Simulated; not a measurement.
# Vibrations of species on Ge(100)-2x1 dimers, part 2 of 3

Aim: bond lengths and vibrational modes of species bound on Ge(100)-2x1 dimers.

DFT PBE, scalar-relativistic, plane waves, PAW; PAW set soft_1.

So far. Step 2 (Relaxation of the host): The forces vanish by symmetry. Step 3 (Letting the atoms settle: H and SH on one dimer): The largest force component left on a free atom is 2.6 meV/Å.

## 4. Modes of the chosen sites: H and SH on one dimer

Only 6 sites are displaced (3 Ge, 2 H and 1 S), with their periodic images, and all others stay at rest. This gives the modes that are localised on these sites for less work than the whole matrix.

File input.yaml:

```yaml
crystal:
  lattice:
    - [8.1468058348, 0.0, 0.0]
    - [0.0, 4.0734029174, 0.0]
    - [0.0, 0.0, 46.8590185612]
  atoms:
    - { symbol: Ge, position: [0.0, 0.0, 0.1805139783] }
    - { symbol: Ge, position: [0.5, 0.0, 0.1805139783] }
    - { symbol: Ge, position: [0.25, 0.0, 0.2112479376] }
    - { symbol: Ge, position: [0.75, 0.0, 0.2112479376] }
    - { symbol: Ge, position: [0.246509174, 0.5, 0.2417127562] }
    - { symbol: Ge, position: [0.753519059, 0.5, 0.2417072713] }
    - { symbol: Ge, position: [-0.0001214094, 0.5, 0.2740997709] }
    - { symbol: Ge, position: [0.5000929636, 0.5, 0.2705203517] }
    - { symbol: Ge, position: [-0.0003429529, 0.0, 0.3057626879] }
    - { symbol: Ge, position: [0.5004692774, 0.0, 0.3001198294] }
    - { symbol: Ge, position: [0.2645615885, 0.0, 0.3336762599] }
    - { symbol: Ge, position: [0.7355580837, 0.0, 0.3340381792] }
    - { symbol: Ge, position: [0.3418765951, 0.5, 0.3608853456] }
    - { symbol: Ge, position: [0.6529130645, 0.5, 0.361414478] }
    - { symbol: H, position: [0.0, 0.314242, 0.1611924201] }
    - { symbol: H, position: [0.0, 0.685758, 0.1611924201] }
    - { symbol: H, position: [0.5, 0.314242, 0.1611924201] }
    - { symbol: H, position: [0.5, 0.685758, 0.1611924201] }
    - { symbol: H, position: [0.276264311, 0.5, 0.3920768448] }
    - { symbol: S, position: [0.7229934975, 0.5, 0.4080792285] }
    - { symbol: H, position: [0.886726622, 0.5, 0.4030862776] }
  periodic: [true, true, false]
kpoints:
  mp_grid: { grid: [4, 8, 1] }
hamiltonian:
  xc: pbe
  pseudopotentials: { kind: paw, paw: { folder: soft_1 } }
scf:
  occupations: { method: gaussian, width: 0.03 }
output:
  eigenvalues: true
phonons:
  method: fd
  supercell: [1, 1, 1]
  displaced_sites: [10, 12, 13, 18, 19, 20]
  rigid_motions: translations
```

Run with:

```sh
> dft run input.yaml --threads 8 --pin off --max-ram 20480MiB --backend cpu --events-out ev --progress --plain --runs-dir out
```

Numbers of over 12 decimals in the logs are rounded to 6 here.

The log of the run:

```text
[...]
Crystal: 21 atoms, lattice volume = 1555.027 Å³
Basis set: ecut = 420 eV, 30419 PW (Γ), exchange–correlation on 120×60×640 points (8 copies of the dense FFT grid, shifted against one another)
Bands: 125, of which v1, the nominal top of the filled ones, is band 104 counted from 1 (103 counted from 0)
Symmetry: 2 space group operations
k-points: 15 of 32 (time reversal used)
[...]
SCF iter   1: F=—  HF=-61127.416421 eV  |F-HF|=—  |Δ(HF+E_count)|=         —  Δρ=2.34e-2  dr2=7.60e0  ethr=3.10e-3  ⟨swp⟩=9.0  Hψ=8246  notcnv=0  defer=52
[...]
SCF iter  17: F=-61125.705608 eV  HF=-61125.705608 eV  |F-HF|=6.40e-10  |Δ(HF+E_count)|=  5.09e-11  Δρ=4.64e-8  dr2=2.80e-11  ethr=1.00e-12  ⟨swp⟩=17.6  Hψ=11176  notcnv=0
SCF 1 converged in 17 iterations: F = -61125.705608 eV  dr2 = 2.80e-11
[...]
SCF iter  10: F=-61125.705573 eV  HF=-61125.705573 eV  |F-HF|=4.37e-11  |Δ(HF+E_count)|=  2.47e-10  Δρ=1.71e-8  dr2=5.04e-12  ethr=1.00e-12  ⟨swp⟩=7.0  Hψ=10365  notcnv=0
SCF 2 converged in 10 iterations: F = -61125.705573 eV  dr2 = 5.04e-12
[...]
SCF iter   7: F=-61125.705575 eV  HF=-61125.705575 eV  |F-HF|=5.31e-10  |Δ(HF+E_count)|=   1.23e-9  Δρ=1.39e-8  dr2=1.95e-12  ethr=1.00e-12  ⟨swp⟩=6.9  Hψ=8809  notcnv=0
SCF 3 converged in 7 iterations: F = -61125.705575 eV  dr2 = 1.95e-12
Symmetry: 1 space group operations
k-points: 18 of 32 (time reversal used)
[...]
SCF iter  10: F=-61125.705575 eV  HF=-61125.705575 eV  |F-HF|=8.59e-10  |Δ(HF+E_count)|=  8.29e-10  Δρ=9.37e-9  dr2=2.21e-12  ethr=1.00e-12  ⟨swp⟩=7.9  Hψ=11098  notcnv=0
SCF 4 converged in 10 iterations: F = -61125.705575 eV  dr2 = 2.21e-12
[...]
SCF iter   8: F=-61125.705576 eV  HF=-61125.705576 eV  |F-HF|=4.00e-10  |Δ(HF+E_count)|=  4.44e-10  Δρ=5.41e-9  dr2=1.38e-12  ethr=1.00e-12  ⟨swp⟩=7.5  Hψ=9747  notcnv=0
SCF 5 converged in 8 iterations: F = -61125.705576 eV  dr2 = 1.38e-12
[...]
SCF iter  10: F=-61125.705600 eV  HF=-61125.705600 eV  |F-HF|=1.06e-9  |Δ(HF+E_count)|=   1.53e-9  Δρ=1.06e-8  dr2=2.80e-12  ethr=1.00e-12  ⟨swp⟩=8.1  Hψ=9368  notcnv=0
SCF 6 converged in 10 iterations: F = -61125.705600 eV  dr2 = 2.80e-12
[...]
SCF iter   7: F=-61125.705600 eV  HF=-61125.705600 eV  |F-HF|=4.07e-10  |Δ(HF+E_count)|=  8.44e-10  Δρ=1.28e-8  dr2=1.92e-12  ethr=1.00e-12  ⟨swp⟩=7.7  Hψ=8028  notcnv=0
SCF 7 converged in 7 iterations: F = -61125.705600 eV  dr2 = 1.92e-12
[...]
SCF iter  10: F=-61125.705585 eV  HF=-61125.705585 eV  |F-HF|=1.28e-9  |Δ(HF+E_count)|=  2.33e-10  Δρ=1.19e-8  dr2=3.02e-12  ethr=1.00e-12  ⟨swp⟩=7.4  Hψ=11625  notcnv=0
SCF 8 converged in 10 iterations: F = -61125.705585 eV  dr2 = 3.02e-12
[...]
SCF iter   7: F=-61125.705588 eV  HF=-61125.705588 eV  |F-HF|=1.69e-9  |Δ(HF+E_count)|=   1.22e-9  Δρ=1.28e-8  dr2=2.02e-12  ethr=1.00e-12  ⟨swp⟩=7.8  Hψ=9705  notcnv=0
SCF 9 converged in 7 iterations: F = -61125.705588 eV  dr2 = 2.02e-12
[...]
SCF 10 converged in 10 iterations: F = -61125.705576 eV  dr2 = 5.54e-12
[...]
SCF 11 converged in 7 iterations: F = -61125.705575 eV  dr2 = 2.62e-12
[...]
SCF 12 converged in 10 iterations: F = -61125.705563 eV  dr2 = 2.22e-12
[...]
SCF 13 converged in 7 iterations: F = -61125.705561 eV  dr2 = 2.65e-12
[...]
SCF 14 converged in 11 iterations: F = -61125.705578 eV  dr2 = 1.12e-12
[...]
SCF 15 converged in 7 iterations: F = -61125.705575 eV  dr2 = 3.47e-12
[...]
SCF iter  11: F=-61125.705569 eV  HF=-61125.705569 eV  |F-HF|=4.66e-10  |Δ(HF+E_count)|=  2.91e-11  Δρ=7.34e-9  dr2=1.50e-12  ethr=1.00e-12  ⟨swp⟩=8.0  Hψ=11216  notcnv=0
SCF 16 converged in 11 iterations: F = -61125.705569 eV  dr2 = 1.50e-12
[...]
SCF iter   7: F=-61125.705568 eV  HF=-61125.705568 eV  |F-HF|=7.64e-10  |Δ(HF+E_count)|=  1.16e-10  Δρ=1.41e-8  dr2=1.50e-12  ethr=1.00e-12  ⟨swp⟩=7.1  Hψ=10731  notcnv=0
SCF 17 converged in 7 iterations: F = -61125.705568 eV  dr2 = 1.50e-12
[...]
SCF iter  11: F=-61125.705522 eV  HF=-61125.705522 eV  |F-HF|=2.21e-9  |Δ(HF+E_count)|=  7.06e-10  Δρ=1.09e-8  dr2=2.02e-12  ethr=1.00e-12  ⟨swp⟩=8.5  Hψ=9606  notcnv=0
SCF 18 converged in 11 iterations: F = -61125.705522 eV  dr2 = 2.02e-12
[...]
SCF iter   7: F=-61125.705536 eV  HF=-61125.705536 eV  |F-HF|=4.51e-10  |Δ(HF+E_count)|=  3.78e-10  Δρ=1.68e-8  dr2=3.04e-12  ethr=1.00e-12  ⟨swp⟩=7.9  Hψ=8173  notcnv=0
SCF 19 converged in 7 iterations: F = -61125.705536 eV  dr2 = 3.04e-12
[...]
SCF iter  11: F=-61125.705588 eV  HF=-61125.705588 eV  |F-HF|=2.33e-10  |Δ(HF+E_count)|=  2.18e-10  Δρ=8.81e-9  dr2=7.85e-13  ethr=1.00e-12  ⟨swp⟩=8.1  Hψ=11306  notcnv=0
SCF 20 converged in 11 iterations: F = -61125.705588 eV  dr2 = 7.85e-13
[...]
SCF iter   7: F=-61125.705587 eV  HF=-61125.705587 eV  |F-HF|=1.70e-9  |Δ(HF+E_count)|=  8.88e-10  Δρ=1.44e-8  dr2=2.34e-12  ethr=1.00e-12  ⟨swp⟩=6.8  Hψ=10135  notcnv=0
SCF 21 converged in 7 iterations: F = -61125.705587 eV  dr2 = 2.34e-12
[...]
SCF iter  11: F=-61125.705540 eV  HF=-61125.705540 eV  |F-HF|=2.91e-10  |Δ(HF+E_count)|=  1.31e-10  Δρ=8.20e-9  dr2=1.03e-12  ethr=1.00e-12  ⟨swp⟩=8.0  Hψ=9353  notcnv=0
SCF 22 converged in 11 iterations: F = -61125.705540 eV  dr2 = 1.03e-12
[...]
SCF iter   7: F=-61125.705528 eV  HF=-61125.705528 eV  |F-HF|=1.56e-9  |Δ(HF+E_count)|=  1.09e-10  Δρ=2.09e-8  dr2=2.00e-12  ethr=1.00e-12  ⟨swp⟩=6.8  Hψ=8732  notcnv=0
SCF 23 converged in 7 iterations: F = -61125.705528 eV  dr2 = 2.00e-12
[...]
SCF iter  10: F=-61125.705603 eV  HF=-61125.705603 eV  |F-HF|=5.82e-11  |Δ(HF+E_count)|=  1.24e-10  Δρ=1.00e-8  dr2=2.46e-12  ethr=1.00e-12  ⟨swp⟩=8.3  Hψ=11145  notcnv=0
SCF 24 converged in 10 iterations: F = -61125.705603 eV  dr2 = 2.46e-12
[...]
SCF iter   7: F=-61125.705606 eV  HF=-61125.705606 eV  |F-HF|=3.57e-10  |Δ(HF+E_count)|=  5.02e-10  Δρ=1.27e-8  dr2=1.58e-12  ethr=1.00e-12  ⟨swp⟩=7.1  Hψ=10378  notcnv=0
SCF 25 converged in 7 iterations: F = -61125.705606 eV  dr2 = 1.58e-12
SCF converged after 17 iterations
Free energy (F): -61125.705608 eV
[...]
Internal energy: -61125.705608 eV  (E = F + TS)
E sigma→0 (E₀):  -61125.705608 eV
Fermi energy:    -4.462316 eV
[...]
--- Forces (eV/Å), atoms counted from 1 ---
  atom   1  Ge    -0.00079106     0.00000000     0.01616480
  atom   2  Ge     0.00133369     0.00000000     0.10301850
  atom   3  Ge    -0.20116111     0.00000000    -0.25448189
  atom   4  Ge     0.20079418     0.00000000    -0.25241200
  atom   5  Ge     0.00029411     0.00000000    -0.00020495
  atom   6  Ge     0.00072647     0.00000000     0.00013623
  atom   7  Ge    -0.00063192     0.00000000     0.00024589
  atom   8  Ge    -0.00057380     0.00000000     0.00028481
  atom   9  Ge     0.00003248     0.00000000    -0.00013750
  atom  10  Ge     0.00053398     0.00000000     0.00032179
  atom  11  Ge    -0.00049260     0.00000000    -0.00026541
  atom  12  Ge    -0.00017350     0.00000000     0.00003073
  atom  13  Ge     0.00014851     0.00000000     0.00065066
  atom  14  Ge     0.00047067     0.00000000     0.00006813
  atom  15  H      0.00019698    -0.40753538     0.08931416
  atom  16  H      0.00019698     0.40753538     0.08931416
  atom  17  H     -0.00022785    -0.39619789     0.10457394
  atom  18  H     -0.00022785     0.39619789     0.10457394
  atom  19  H     -0.00010785     0.00000000    -0.00074827
  atom  20  S     -0.00255741     0.00000000     0.00045148
  atom  21  H      0.00221638     0.00000000    -0.00089951
  max |Σ_I F_I| component: 5.03e-7 eV/Å
--- Band table (eV; the first three rows and the last of 15) ---
  k-point 0: bands = [... 100 lower, -5.7737, -5.2423, -5.1527, -4.8738, -3.9829, -3.8933, -3.6912, -3.5417, ... 17 higher]
  k-point 1: bands = [... 100 lower, -5.9357, -5.5691, -5.2870, -5.1377, -3.4910, -3.3150, -3.1098, -3.0016, ... 17 higher]
  k-point 2: bands = [... 100 lower, -6.1257, -5.9509, -5.5242, -5.1992, -3.5462, -3.3320, -3.1065, -2.6700, ... 17 higher]
  k-point 14: bands = [... 100 lower, -6.6948, -6.6807, -6.5769, -6.1031, -3.2310, -2.9152, -2.8078, -2.6589, ... 17 higher]
  ° read free of the cell's end (the report's vacuum.weakly_bound_levels)
--- Phonons: 24 displaced members + reference (amplitude 0.0025 Å, Σ member SCF iterations 210) ---
  symmetry images taken by strict's conditions (phonons.symmetry_images: auto; settled by no image being taken that strict refuses)
  force constants formed among 6 of 21 sites (Ge 10, Ge 12, Ge 13, H 18, S 19, H 20); the other 15 at rest. The modes move the named sites alone.
  the frequencies, the zero-point energy and the sums are of the block with the acoustic sum rule laid on its rows. Row sums over every site: 1.9e-4 eV/Å² at the most
  transpose residual: 1.7e-4 eV/Å²
  largest component of a force at the reference: 2.6e-3 eV/Å on a named site, 4.1e-1 eV/Å on a site at rest
  frequencies among the named sites at Γ of the cell (cm⁻¹): -157.08 52.59 57.26 61.85 90.22 106.66 131.49 188.41 190.34 220.88 247.51 262.63 367.85 520.73 524.43 680.76 1970.83 2598.92
  unstable modes among the named sites: 1
  frequencies as built, with no sum rule (cm⁻¹): -157.01 52.60 57.26 61.85 90.22 106.66 131.49 188.41 190.34 220.88 247.51 262.63 367.85 520.73 524.46 680.75 1970.84 2598.92
  zero-point energy: 0.512883 eV/cell   skipped modes (ω ≤ 0): 1, of them read as no rigid motion or as one in doubt: 1 (1.000e0 modes/cell left out, lowest -157.08 cm⁻¹)
  not written: the harmonic force-constant file, the file of eigenvectors (these modes' are written with the force constants), the density of states and the dispersion, which are of every site
```

Run time: 20 min. Hardware: 8 threads of Intel Xeon at 2.70GHz, shared host; peak memory 8 GiB; 2.4 h of CPU time.

Reading the cycles: dr2 is the Hartree energy of the density residual (eV), the measure of convergence; HF is the Harris–Foulkes estimate of the energy, which meets the free energy F at convergence.

The other atoms of the cell are at rest; shares are of the kinetic energy, a minus sign marks an imaginary mode, and where like sites share a mode the one named is one choice of several. Modes of the displaced sites:

| mode | frequency (cm⁻¹) | share of Ge (%) | share of H (%) | share of S (%) | site with the largest share | its share (%) |
| --- | --- | --- | --- | --- | --- | --- |
| 1 | -157.1 | 0 | 99 | 0 | H21 | 99 |
| 2 | 52.6 | 18 | 3 | 79 | S20 | 79 |
| 3 | 57.3 | 44 | 1 | 56 | S20 | 56 |
| 4 | 61.9 | 57 | 0 | 43 | S20 | 43 |
| 5 | 90.2 | 75 | 3 | 22 | Ge13 | 35 |
| 6 | 106.7 | 97 | 1 | 2 | Ge13 | 66 |
| 7 | 131.5 | 73 | 2 | 25 | Ge14 | 48 |
| 8 | 188.4 | 99 | 0 | 1 | Ge14 | 98 |
| 9 | 190.3 | 100 | 0 | 0 | Ge11 | 89 |
| 10 | 220.9 | 98 | 1 | 1 | Ge14 | 50 |
| 11 | 247.5 | 99 | 1 | 0 | Ge11 | 55 |
| 12 | 262.6 | 98 | 2 | 0 | Ge11 | 51 |
| 13 | 367.9 | 35 | 2 | 63 | S20 | 63 |
| 14 | 520.7 | 3 | 97 | 0 | H19 | 97 |
| 15 | 524.4 | 2 | 98 | 0 | H19 | 98 |
| 16 | 680.8 | 1 | 95 | 4 | H21 | 95 |
| 17 | 1970.8 | 1 | 99 | 0 | H19 | 99 |
| 18 | 2598.9 | 0 | 97 | 3 | H21 | 97 |

The same force constants with another mass on the added atoms, against the natural mean mass; listed are the real modes with at least half of their motion on these atoms, followed through small steps of mass, less those that pass through avoided crossings, where the squared overlap of new and old mass-weighted patterns is under 0.8. Modes after a change of mass:

| substitution | mode | frequency (cm⁻¹) | after (cm⁻¹) | ratio |
| --- | --- | --- | --- | --- |
| D for H | 15 | 524.4 | 375.4 | 1.397 |
| D for H | 16 | 680.8 | 496.4 | 1.371 |
| D for H | 17 | 1970.8 | 1403.5 | 1.404 |
| D for H | 18 | 2598.9 | 1866.4 | 1.393 |
| 34S | 2 | 52.6 | 51.4 | 1.023 |
| 34S | 3 | 57.3 | 56.2 | 1.019 |
| 34S | 13 | 367.9 | 361.3 | 1.018 |

The highest mode of the block lies at 2598.9 cm⁻¹; the acoustic sum rule moved it by 0.0 cm⁻¹. The block has 1 imaginary mode, 157i cm⁻¹, so this structure is not a minimum.

## 5. Relaxation in the fixed cell: H and OCH3 on one dimer

The slab carries H and OCH3 on one dimer. Its plane takes the lattice constant of the bulk relaxed at this level. The lowest layers and the H atoms that close the back face are held, and the other atoms relax. The program lengthens the typed cell of 27.4 Å along the normal to 48.4 Å, as its cut-off of the electrostatics needs, and moves no atom.

System of this step: H and OCH3 on one dimer on Ge(100)-2x1 dimers. The cell holds 24 atoms: 14 Ge, 8 H, 1 O and 1 C. Its edges and angles: a = 8.147 Å, b = 4.073 Å, c = 48.420 Å, α = 90.0°, β = 90.0°, γ = 90.0°. It derives from Ge. Vacuum lies along c.

File input.yaml:

```yaml
crystal:
  lattice:
    - [8.1468058348, 0.0, 0.0]
    - [0.0, 4.0734029174, 0.0]
    - [0.0, 0.0, 27.4165551586]
  atoms:
    - { symbol: Ge, position: [0.0, 0.0, 0.308526] }
    - { symbol: Ge, position: [0.5, 0.0, 0.308526] }
    - { symbol: Ge, position: [0.25, 0.0, 0.361055] }
    - { symbol: Ge, position: [0.75, 0.0, 0.361055] }
    - { symbol: Ge, position: [0.25, 0.5, 0.413584] }
    - { symbol: Ge, position: [0.75, 0.5, 0.413584] }
    - { symbol: Ge, position: [0.0, 0.5, 0.466113] }
    - { symbol: Ge, position: [0.5, 0.5, 0.466113] }
    - { symbol: Ge, position: [0.0, 0.0, 0.518642] }
    - { symbol: Ge, position: [0.5, 0.0, 0.518642] }
    - { symbol: Ge, position: [0.25, 0.0, 0.571171] }
    - { symbol: Ge, position: [0.75, 0.0, 0.571171] }
    - { symbol: Ge, position: [0.345722, 0.5, 0.61819] }
    - { symbol: Ge, position: [0.654278, 0.5, 0.61819] }
    - { symbol: H, position: [0.0, 0.314242, 0.275502] }
    - { symbol: H, position: [0.0, 0.685758, 0.275502] }
    - { symbol: H, position: [0.5, 0.314242, 0.275502] }
    - { symbol: H, position: [0.5, 0.685758, 0.275502] }
    - { symbol: H, position: [0.285234, 0.5, 0.670665] }
    - { symbol: O, position: [0.727985, 0.5, 0.682133] }
    - { symbol: C, position: [0.898368, 0.5, 0.693913] }
    - { symbol: H, position: [0.979359, 0.5, 0.724498] }
    - { symbol: H, position: [0.952676, 0.722516, 0.678678] }
    - { symbol: H, position: [0.952676, 0.277484, 0.678678] }
  periodic: [true, true, false]
kpoints:
  mp_grid: { grid: [4, 8, 1] }
hamiltonian:
  xc: pbe
  pseudopotentials: { kind: paw, paw: { folder: soft_1 } }
scf:
  occupations: { method: gaussian, width: 0.03 }
output:
  forces: true
  eigenvalues: true
relax:
  adjacent_minimum: "off"
  f_tol: 0.003
  max_steps: 120
  constraints: [{ sites: [0, 1, 2, 3, 14, 15, 16, 17] }]
```

The log of the run:

```text
[...]
Crystal: 24 atoms, lattice volume = 1606.823 Å³
Basis set: ecut = 420 eV, 31411 PW (Γ), exchange–correlation on 120×60×648 points (8 copies of the dense FFT grid, shifted against one another)
Bands: 131, of which v1, the nominal top of the filled ones, is band 107 counted from 1 (106 counted from 0)
Symmetry: 2 space group operations
[...]
k-points: 15 of 32 (time reversal used)
[...]
- { symbol: H, position: [0.0, 0.685758, 0.155996] }
    - { symbol: H, position: [0.5, 0.314242, 0.155996] }
    - { symbol: H, position: [0.5, 0.685758, 0.155996] }
    - { symbol: H, position: [0.273913, 0.5, 0.379577] }
    - { symbol: O, position: [0.701739, 0.5, 0.385578] }
    - { symbol: C, position: [0.871166, 0.5, 0.392473] }
    - { symbol: H, position: [0.880689, 0.5, 0.415115] }
    - { symbol: H, position: [0.935370, 0.719480, 0.384534] }
    - { symbol: H, position: [0.935370, 0.280520, 0.384534] }
[key lines of the parts left out:]
SCF converged after 5 iterations
Free energy (F): -61073.182145 eV
Fermi energy:    -4.335718 eV
```

It took 10 min on 8 threads; peak memory 7.8 GiB; 75 min of CPU time.

Relaxation path:

| step | energy less that of the first step (eV) | largest force component (eV/Å) |
| --- | --- | --- |
| 1 | 0.0000 | 3.2921 |
| 2 | -0.8899 | 1.6412 |
| 3 | -1.1269 | 0.7690 |
| 4 | -1.1999 | 0.5620 |
| 5 | -1.2042 | 0.1893 |
| 6 | -1.2098 | 0.0618 |
| 7 | -1.2111 | 0.0143 |
| 8 | -1.2117 | 0.0137 |
| 9 | -1.2119 | 0.0174 |
| 10 | -1.2120 | 0.0100 |
| 11 | -1.2120 | 0.0008 |
| 12 | -1.2120 | 0.0008 |

Forces are held to the 2 operations that the run works with; a distortion that breaks them can't arise in this run.

The atoms that moved most (Å):

| atom | dx | dy | dz | length |
| --- | --- | --- | --- | --- |
| H22 | -0.804 | 0.000 | 0.237 | 0.838 |
| C21 | -0.222 | 0.000 | -0.021 | 0.223 |
| O20 | -0.214 | 0.000 | -0.032 | 0.216 |
| H24 | -0.141 | 0.012 | 0.012 | 0.142 |
| H23 | -0.141 | -0.012 | 0.012 | 0.142 |
| Ge10 | 0.005 | 0.000 | -0.141 | 0.141 |
| Ge12 | -0.103 | 0.000 | 0.005 | 0.103 |
| Ge11 | 0.097 | 0.000 | -0.030 | 0.101 |

Numbers from this step:

| Item | Value |
| --- | --- |
| gap on the k-mesh | 0.8165 eV |

The largest force component left on a free atom is 0.77 meV/Å.

[end of part 2 of 3]

[Logs are printed without paths, hosts, clocks, repeated set-up lines and the standing remarks that a program may print on its own settings, such as how far it seeks lower states.]

[Hosts, paths, dates, database ids (printed as entryN), source tags and the programs' standing remarks are cut or masked in the printed files.]
